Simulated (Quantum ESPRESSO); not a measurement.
# HfO2(111): a series in the number of trilayers, part 7 of 11

Wanted: a table for HfO2(111) against the number of trilayers, and what can be fitted to it.

Quantum ESPRESSO 7.5; plane-wave DFT, PBE, GBRV ultrasoft pseudopotentials.

So far. Step 11 (Electrostatic potential, 2 trilayers): The slope in the vacuum is 0.100 eV/Å for an applied 0.10 V/Å, as it should be. Step 13 (Relaxing the ions, 3 trilayers): The relaxation lowers the energy by 7 meV an atom.

### Step 14. SCF with pw.x, 3 trilayers

The input, m1.f0.in:

```
&control
  prefix = 'm1.f0'
  outdir = './out'
  pseudo_dir = './pseudo'
  calculation = 'scf'
  tprnfor = .true.
  tefield = .true.
  dipfield = .true.
/
&system
  ibrav = 0
  nat = 9
  ntyp = 2
  ecutwfc = 40
  ecutrho = 200
  occupations = 'fixed'
  edir = 3
  emaxpos = 0.97
  eopreg = 0.04
  eamp = 0.0
  nbnd = 40
/
&electrons
  conv_thr = 1e-09
  mixing_beta = 0.4
  electron_maxstep = 120
  mixing_mode = 'plain'
/
ATOMIC_SPECIES
  O   15.9990  o_pbe_v1.2.uspp.F.UPF
  Hf  178.4900  hf_pbe_v1.uspp.F.UPF
CELL_PARAMETERS angstrom
  3.59501195800000 0.00000000000000 0.00000000000000
  -1.79750597900000 3.11337168288421 0.00000000000000
  0.00000000000000 0.00000000000000 23.38274349745177
ATOMIC_POSITIONS crystal
  O   0.666666666700 0.333333333300 0.342340069400
  Hf  0.000000000000 0.000000000000 0.376183139000
  O   0.333333333300 0.666666666700 0.407476899000
  O   0.000000000000 0.000000000000 0.468295612000
  Hf  0.333333333300 0.666666666700 0.500000000000
  O   0.666666666700 0.333333333300 0.531704388000
  O   0.333333333300 0.666666666700 0.592523101000
  Hf  0.666666666700 0.333333333300 0.623816861000
  O   0.000000000000 0.000000000000 0.657659930600
K_POINTS automatic
  6 6 1 0 0 0
```

Started as:

```sh
OMP_NUM_THREADS=1 mpirun -n 8 pw.x -nk 2 -in m1.f0.in > m1.f0.out
```

The program printed:

```text
[banner, memory and clock lines left out]
Program PWSCF v.7.5 starts
[...]
number of electrons       =        72.00
     number of Kohn-Sham states=           40
     kinetic-energy cutoff     =      40.0000  Ry
     charge density cutoff     =     200.0000  Ry
[...]
number of k points=    20
[...]
Dense  grid:    84451 G-vectors     FFT dimensions: (  32,  32, 200)
[...]
negative rho (up, down):  3.516E-01 0.000E+00
[...]
Starting wfcs are   63 randomized atomic wfcs
[...]
negative rho (up, down):  3.392E-01 0.000E+00
[...]
estimated scf accuracy    <       3.33406234 Ry
[...]
negative rho (up, down):  3.378E-01 0.000E+00
[...]
estimated scf accuracy    <       0.59312143 Ry
[...]
negative rho (up, down):  3.415E-01 0.000E+00
[...]
estimated scf accuracy    <       0.06319437 Ry
[...]
negative rho (up, down):  3.427E-01 0.000E+00
[...]
estimated scf accuracy    <       0.00762883 Ry
[...]
negative rho (up, down):  3.439E-01 0.000E+00
[...]
estimated scf accuracy    <       0.00175280 Ry
[...]
negative rho (up, down):  3.447E-01 0.000E+00
[...]
estimated scf accuracy    <       0.00024273 Ry
[...]
negative rho (up, down):  3.448E-01 0.000E+00
[...]
estimated scf accuracy    <       0.00002519 Ry
[...]
negative rho (up, down):  3.447E-01 0.000E+00
[...]
estimated scf accuracy    <       0.00000182 Ry
[...]
negative rho (up, down):  3.447E-01 0.000E+00
[...]
estimated scf accuracy    <       0.00000066 Ry
[...]
negative rho (up, down):  3.448E-01 0.000E+00
[...]
estimated scf accuracy    <       0.00000016 Ry
[...]
negative rho (up, down):  3.448E-01 0.000E+00
[...]
estimated scf accuracy    <       0.00000001 Ry
[...]
negative rho (up, down):  3.448E-01 0.000E+00
[...]
Total length         42.4195 bohr
[...]
estimated scf accuracy    <          7.9E-09 Ry
[...]
negative rho (up, down):  3.448E-01 0.000E+00
[...]
Computed dipole along edir(3) :
        Dipole               -0.0001 Ry au,         -0.0002 Debye
        Dipole field         -0.0000 Ry au,
        Potential amp.        0.0000 Ry
        Total length         42.4195 bohr
[...]
highest occupied, lowest unoccupied level (ev):     0.2745    4.4605
!    total energy              =    -671.99970472 Ry
     estimated scf accuracy    <          4.4E-10 Ry
[...]
one-electron contribution =   -4911.10035921 Ry
     hartree contribution      =    2468.74252884 Ry
     xc contribution           =    -271.30936483 Ry
     ewald contribution        =    2041.66749048 Ry
     electric field correction =       0.00000000 Ry
     convergence has been achieved in  13 iterations
     negative rho (up, down):  3.448E-01 0.000E+00
[...]
Total force =     0.000094     Total SCF correction =     0.000066
[...]
```

It took 55 s on 8 MPI ranks of Arm Neoverse N1, shared host; peak memory 1.2 GiB; 7.3 min of CPU time.

Numbers from this step:

| Item | Value |
| --- | --- |
| free energy | -9143.0218 eV |
| dipole along the normal | -4.16e-5 e·Å |
| valence top, on the run's zero | 0.2745 eV |
| conduction bottom, on the run's zero | 4.461 eV |
| gap by band count | 4.186 eV |

### Step 15. SCF with pw.x, 3 trilayers: field 0.1 V/Å

m1.f1.in is the input of step 14 with these lines changed:

```diff
@@ -1,3 +1,3 @@
 &control
-  prefix = 'm1.f0'
+  prefix = 'm1.f1'
   outdir = './out'
@@ -19,3 +19,3 @@
   eopreg = 0.04
-  eamp = 0.0
+  eamp = 0.00194469
   nbnd = 40
@@ -27,2 +27,3 @@
   mixing_mode = 'plain'
+  startingpot = 'file'
 /
```

Started as:

```sh
cp -r out/m1.f0.save out/m1.f1.save
OMP_NUM_THREADS=1 mpirun -n 8 pw.x -nk 2 -in m1.f1.in > m1.f1.out
```

The program printed:

```text
[banner, memory and clock lines left out]
Program PWSCF v.7.5 starts
[...]
number of electrons       =        72.00
     number of Kohn-Sham states=           40
     kinetic-energy cutoff     =      40.0000  Ry
     charge density cutoff     =     200.0000  Ry
[...]
number of k points=    20
[...]
Dense  grid:    84451 G-vectors     FFT dimensions: (  32,  32, 200)
[...]
The initial density is read from file :
[...]
negative rho (up, down):  3.448E-01 0.000E+00
[...]
Starting wfcs are   63 randomized atomic wfcs
[...]
negative rho (up, down):  3.447E-01 0.000E+00
[...]
estimated scf accuracy    <       0.00348111 Ry
[...]
negative rho (up, down):  3.447E-01 0.000E+00
[...]
estimated scf accuracy    <       0.00431340 Ry
[...]
negative rho (up, down):  3.447E-01 0.000E+00
[...]
estimated scf accuracy    <       0.00002116 Ry
[...]
negative rho (up, down):  3.447E-01 0.000E+00
[...]
estimated scf accuracy    <       0.00000799 Ry
[...]
negative rho (up, down):  3.447E-01 0.000E+00
[...]
estimated scf accuracy    <       0.00000113 Ry
[...]
negative rho (up, down):  3.448E-01 0.000E+00
[...]
estimated scf accuracy    <       0.00000028 Ry
[...]
negative rho (up, down):  3.448E-01 0.000E+00
[...]
estimated scf accuracy    <       0.00000003 Ry
[...]
negative rho (up, down):  3.448E-01 0.000E+00
[...]
estimated scf accuracy    <          7.5E-09 Ry
[...]
negative rho (up, down):  3.448E-01 0.000E+00
[...]
Computed dipole along edir(3) :
        Dipole                0.0883 Ry au,          0.2245 Debye
        Dipole field          0.0006 Ry au,
        E field amplitude [Ha a.u.]:  1.9447E-03
        Potential amp.        0.1117 Ry
        Total length         42.4195 bohr
[...]
highest occupied, lowest unoccupied level (ev):     0.3000    4.4749
!    total energy              =    -671.99987641 Ry
     estimated scf accuracy    <          8.3E-10 Ry
[...]
one-electron contribution =   -4911.09880471 Ry
     hartree contribution      =    2468.74109562 Ry
     xc contribution           =    -271.30936981 Ry
     ewald contribution        =    2041.66749048 Ry
     electric field correction =      -0.00028798 Ry
     convergence has been achieved in   9 iterations
     negative rho (up, down):  3.448E-01 0.000E+00
[...]
Total force =     0.007994     Total SCF correction =     0.000078
[...]
```

Run time: 44 s. Hardware: 8 MPI ranks; peak memory 1.2 GiB; 5.8 min of CPU time.

Numbers from this step:

```
free energy                          : -9143.0241 eV
dipole along the normal              : 0.04674 e·Å
valence top, on the run's zero       : 0.3000 eV
conduction bottom, on the run's zero : 4.475 eV
gap by band count                    : 4.175 eV
```

### Step 16. Relaxation with pw.x, 3 trilayers: field 0.1 V/Å

m1.r1.in is the input of step 15 with these lines changed:

```diff
@@ -1,9 +1,11 @@
 &control
-  prefix = 'm1.f1'
+  prefix = 'm1.r1'
   outdir = './out'
   pseudo_dir = './pseudo'
-  calculation = 'scf'
-  tprnfor = .true.
+  nstep = 90
+  forc_conv_thr = 6e-05
+  calculation = 'relax'
   tefield = .true.
   dipfield = .true.
+  etot_conv_thr = 1e-07
 /
@@ -20,10 +22,9 @@
   eamp = 0.00194469
-  nbnd = 40
 /
 &electrons
-  conv_thr = 1e-09
+  conv_thr = 1e-10
   mixing_beta = 0.4
   electron_maxstep = 120
-  mixing_mode = 'plain'
-  startingpot = 'file'
+/
+&ions
 /
```

Started as:

```sh
OMP_NUM_THREADS=1 mpirun -n 8 pw.x -nk 2 -in m1.r1.in > m1.r1.out
```

The program printed:

```text
[banner, memory and clock lines left out]
Program PWSCF v.7.5 starts
[...]
number of electrons       =        72.00
     number of Kohn-Sham states=           36
     kinetic-energy cutoff     =      40.0000  Ry
     charge density cutoff     =     200.0000  Ry
[...]
number of k points=    20
[...]
Dense  grid:    84451 G-vectors     FFT dimensions: (  32,  32, 200)
[...]
negative rho (up, down):  3.516E-01 0.000E+00
[...]
Starting wfcs are   63 randomized atomic wfcs
[...]
negative rho (up, down):  3.393E-01 0.000E+00
[...]
estimated scf accuracy    <       3.32336734 Ry
[...]
negative rho (up, down):  3.379E-01 0.000E+00
[...]
estimated scf accuracy    <       0.60147886 Ry
[...]
negative rho (up, down):  3.420E-01 0.000E+00
[...]
estimated scf accuracy    <       0.06323681 Ry
[...]
negative rho (up, down):  3.432E-01 0.000E+00
[...]
estimated scf accuracy    <       0.00646473 Ry
[...]
negative rho (up, down):  3.442E-01 0.000E+00
[...]
estimated scf accuracy    <       0.00162786 Ry
[...]
negative rho (up, down):  3.446E-01 0.000E+00
[...]
estimated scf accuracy    <       0.00024001 Ry
[...]
negative rho (up, down):  3.447E-01 0.000E+00
[...]
estimated scf accuracy    <       0.00007201 Ry
[...]
negative rho (up, down):  3.448E-01 0.000E+00
[...]
estimated scf accuracy    <       0.00003381 Ry
[...]
negative rho (up, down):  3.448E-01 0.000E+00
[...]
estimated scf accuracy    <       0.00000330 Ry
[...]
negative rho (up, down):  3.448E-01 0.000E+00
[...]
estimated scf accuracy    <       0.00000796 Ry
[...]
negative rho (up, down):  3.448E-01 0.000E+00
[...]
estimated scf accuracy    <       0.00000005 Ry
[...]
negative rho (up, down):  3.448E-01 0.000E+00
[...]
estimated scf accuracy    <       0.00000033 Ry
[...]
negative rho (up, down):  3.448E-01 0.000E+00
[...]
estimated scf accuracy    <       0.00000005 Ry
[...]
negative rho (up, down):  3.448E-01 0.000E+00
[...]
estimated scf accuracy    <          2.3E-09 Ry
[...]
negative rho (up, down):  3.448E-01 0.000E+00
[...]
estimated scf accuracy    <          3.3E-09 Ry
[...]
negative rho (up, down):  3.448E-01 0.000E+00
[...]
highest occupied level (ev):     0.3000
!    total energy              =    -671.99987641 Ry
     estimated scf accuracy    <          9.8E-11 Ry
[...]
one-electron contribution =   -4911.09833733 Ry
     hartree contribution      =    2468.74060284 Ry
     xc contribution           =    -271.30934425 Ry
     ewald contribution        =    2041.66749048 Ry
     electric field correction =      -0.00028815 Ry
     convergence has been achieved in  16 iterations
     negative rho (up, down):  3.448E-01 0.000E+00
[...]
Total force =     0.007990     Total SCF correction =     0.000043
[...]
negative rho (up, down):  3.448E-01 0.000E+00
[...]
negative rho (up, down):  3.448E-01 0.000E+00
[...]
estimated scf accuracy    <       0.00002232 Ry
[...]
negative rho (up, down):  3.448E-01 0.000E+00
[...]
estimated scf accuracy    <       0.00002031 Ry
[...]
negative rho (up, down):  3.448E-01 0.000E+00
[...]
estimated scf accuracy    <       0.00000094 Ry
[...]
negative rho (up, down):  3.448E-01 0.000E+00
[...]
estimated scf accuracy    <       0.00000338 Ry
[...]
negative rho (up, down):  3.448E-01 0.000E+00
[...]
estimated scf accuracy    <       0.00000085 Ry
[...]
negative rho (up, down):  3.448E-01 0.000E+00
[...]
estimated scf accuracy    <       0.00000009 Ry
[...]
negative rho (up, down):  3.448E-01 0.000E+00
[...]
estimated scf accuracy    <          7.7E-09 Ry
[...]
negative rho (up, down):  3.448E-01 0.000E+00
[...]
estimated scf accuracy    <          1.9E-09 Ry
[...]
negative rho (up, down):  3.448E-01 0.000E+00
[...]
estimated scf accuracy    <          2.2E-10 Ry
[...]
negative rho (up, down):  3.448E-01 0.000E+00
[...]
highest occupied level (ev):     0.2888
!    total energy              =    -671.99990777 Ry
     estimated scf accuracy    <          1.7E-11 Ry
[...]
one-electron contribution =   -4911.09109354 Ry
     hartree contribution      =    2468.73758961 Ry
     xc contribution           =    -271.30937197 Ry
     ewald contribution        =    2041.66329795 Ry
     electric field correction =      -0.00032982 Ry
     convergence has been achieved in  10 iterations
     negative rho (up, down):  3.448E-01 0.000E+00
[...]
Total force =     0.001581     Total SCF correction =     0.000012
[...]
negative rho (up, down):  3.449E-01 0.000E+00
[...]
negative rho (up, down):  3.449E-01 0.000E+00
[...]
estimated scf accuracy    <       0.00000053 Ry
[...]
negative rho (up, down):  3.449E-01 0.000E+00
[...]
estimated scf accuracy    <       0.00000034 Ry
[...]
negative rho (up, down):  3.449E-01 0.000E+00
[...]
estimated scf accuracy    <       0.00000001 Ry
[...]
negative rho (up, down):  3.449E-01 0.000E+00
[...]
estimated scf accuracy    <       0.00000002 Ry
[...]
negative rho (up, down):  3.449E-01 0.000E+00
[...]
estimated scf accuracy    <          8.7E-10 Ry
[...]
negative rho (up, down):  3.449E-01 0.000E+00
[...]
estimated scf accuracy    <          2.7E-09 Ry
[...]
negative rho (up, down):  3.449E-01 0.000E+00
[...]
estimated scf accuracy    <          8.6E-11 Ry
[...]
negative rho (up, down):  3.449E-01 0.000E+00
[...]
estimated scf accuracy    <          7.5E-11 Ry
[...]
negative rho (up, down):  3.449E-01 0.000E+00
[...]
highest occupied level (ev):     0.2889
!    total energy              =    -671.99990950 Ry
     estimated scf accuracy    <          1.3E-12 Ry
[...]
one-electron contribution =   -4911.08816875 Ry
     hartree contribution      =    2468.73615939 Ry
     xc contribution           =    -271.30936789 Ry
     ewald contribution        =    2041.66179835 Ry
     electric field correction =      -0.00033061 Ry
     convergence has been achieved in   9 iterations
     negative rho (up, down):  3.449E-01 0.000E+00
[...]
Total force =     0.000791     Total SCF correction =     0.000005
[...]
negative rho (up, down):  3.449E-01 0.000E+00
[...]
negative rho (up, down):  3.449E-01 0.000E+00
[...]
estimated scf accuracy    <       0.00000108 Ry
[...]
negative rho (up, down):  3.449E-01 0.000E+00
[...]
estimated scf accuracy    <       0.00000072 Ry
[...]
negative rho (up, down):  3.449E-01 0.000E+00
[...]
estimated scf accuracy    <       0.00000001 Ry
[...]
negative rho (up, down):  3.449E-01 0.000E+00
[...]
estimated scf accuracy    <       0.00000002 Ry
[...]
negative rho (up, down):  3.449E-01 0.000E+00
[...]
estimated scf accuracy    <          5.4E-09 Ry
[...]
negative rho (up, down):  3.449E-01 0.000E+00
[...]
estimated scf accuracy    <          1.8E-09 Ry
[...]
negative rho (up, down):  3.449E-01 0.000E+00
[...]
estimated scf accuracy    <          1.0E-09 Ry
[...]
negative rho (up, down):  3.449E-01 0.000E+00
[...]
estimated scf accuracy    <          7.7E-12 Ry
[...]
negative rho (up, down):  3.449E-01 0.000E+00
[...]
highest occupied level (ev):     0.2890
!    total energy              =    -671.99991038 Ry
     estimated scf accuracy    <          3.3E-12 Ry
[...]
one-electron contribution =   -4911.08553340 Ry
     hartree contribution      =    2468.73479943 Ry
     xc contribution           =    -271.30936346 Ry
     ewald contribution        =    2041.66051903 Ry
     electric field correction =      -0.00033198 Ry
     convergence has been achieved in   9 iterations
     negative rho (up, down):  3.449E-01 0.000E+00
[...]
Total force =     0.000577     Total SCF correction =     0.000007
[...]
negative rho (up, down):  3.449E-01 0.000E+00
[...]
negative rho (up, down):  3.449E-01 0.000E+00
[...]
estimated scf accuracy    <       0.00000114 Ry
[...]
negative rho (up, down):  3.449E-01 0.000E+00
[...]
estimated scf accuracy    <       0.00000062 Ry
[...]
negative rho (up, down):  3.449E-01 0.000E+00
[...]
estimated scf accuracy    <       0.00000001 Ry
[...]
negative rho (up, down):  3.449E-01 0.000E+00
[...]
estimated scf accuracy    <       0.00000002 Ry
[...]
negative rho (up, down):  3.449E-01 0.000E+00
[...]
estimated scf accuracy    <          1.4E-09 Ry
[...]
negative rho (up, down):  3.449E-01 0.000E+00
[...]
estimated scf accuracy    <          2.4E-09 Ry
[...]
negative rho (up, down):  3.449E-01 0.000E+00
[...]
estimated scf accuracy    <          4.7E-10 Ry
[...]
negative rho (up, down):  3.449E-01 0.000E+00
[...]
estimated scf accuracy    <          1.9E-10 Ry
[...]
negative rho (up, down):  3.449E-01 0.000E+00
[...]
estimated scf accuracy    <          7.2E-12 Ry
[...]
negative rho (up, down):  3.449E-01 0.000E+00
[...]
highest occupied level (ev):     0.2890
!    total energy              =    -671.99991083 Ry
     estimated scf accuracy    <          2.7E-12 Ry
[...]
one-electron contribution =   -4911.08338295 Ry
     hartree contribution      =    2468.73367284 Ry
     xc contribution           =    -271.30935980 Ry
     ewald contribution        =    2041.65949187 Ry
     electric field correction =      -0.00033278 Ry
     convergence has been achieved in  10 iterations
     negative rho (up, down):  3.449E-01 0.000E+00
[...]
Total force =     0.000487     Total SCF correction =     0.000008
[...]
negative rho (up, down):  3.449E-01 0.000E+00
[...]
negative rho (up, down):  3.449E-01 0.000E+00
[...]
estimated scf accuracy    <       0.00000132 Ry
[...]
negative rho (up, down):  3.449E-01 0.000E+00
[...]
estimated scf accuracy    <       0.00000056 Ry
[...]
negative rho (up, down):  3.449E-01 0.000E+00
[...]
estimated scf accuracy    <       0.00000002 Ry
[...]
negative rho (up, down):  3.449E-01 0.000E+00
[...]
estimated scf accuracy    <       0.00000001 Ry
[...]
negative rho (up, down):  3.449E-01 0.000E+00
[...]
estimated scf accuracy    <          1.7E-09 Ry
[...]
negative rho (up, down):  3.449E-01 0.000E+00
[...]
estimated scf accuracy    <          1.6E-09 Ry
[...]
negative rho (up, down):  3.449E-01 0.000E+00
[...]
estimated scf accuracy    <          5.7E-10 Ry
[...]
negative rho (up, down):  3.449E-01 0.000E+00
[...]
estimated scf accuracy    <          3.3E-10 Ry
[...]
negative rho (up, down):  3.449E-01 0.000E+00
[...]
estimated scf accuracy    <          6.9E-12 Ry
[...]
negative rho (up, down):  3.449E-01 0.000E+00
[...]
highest occupied level (ev):     0.2889
!    total energy              =    -671.99991109 Ry
     estimated scf accuracy    <          6.4E-13 Ry
[...]
one-electron contribution =   -4911.08144044 Ry
     hartree contribution      =    2468.73263585 Ry
     xc contribution           =    -271.30935764 Ry
     ewald contribution        =    2041.65858451 Ry
     electric field correction =      -0.00033338 Ry
     convergence has been achieved in  10 iterations
     negative rho (up, down):  3.449E-01 0.000E+00
[...]
Total force =     0.000220     Total SCF correction =     0.000003
[...]
negative rho (up, down):  3.448E-01 0.000E+00
[...]
negative rho (up, down):  3.448E-01 0.000E+00
[...]
Computed dipole along edir(3) :
        Dipole                0.1063 Ry au,          0.2703 Debye
        Dipole field          0.0008 Ry au,
        E field amplitude [Ha a.u.]:  1.9447E-03
        Potential amp.        0.1008 Ry
        Total length         42.4195 bohr
[...]
```

Elapsed: 4.9 min, on 8 MPI ranks; peak memory 1.2 GiB.

No atom moved by 0.005 Å in the relaxation.

Numbers from this step:

| Item | Value |
| --- | --- |
| free energy | -9143.0246 eV |
| dipole along the normal | 0.05632 e·Å |
| valence top, on the run's zero | 0.2888 eV |

(Continued in part 8 of 11.)

[Logs are printed without paths, hosts, clocks, repeated set-up lines and the standing remarks that a program may print on its own settings, such as how far it seeks lower states.]

[Hosts, paths, dates, database ids (printed as entryN), source tags and the programs' standing remarks are cut or masked in the printed files.]

[Maps of the electrostatic potential energy from the unnamed code leave out the sawtooth potential of an applied field or a dipole correction, so their vacuum need not be flat; planar profiles and work functions include it.]
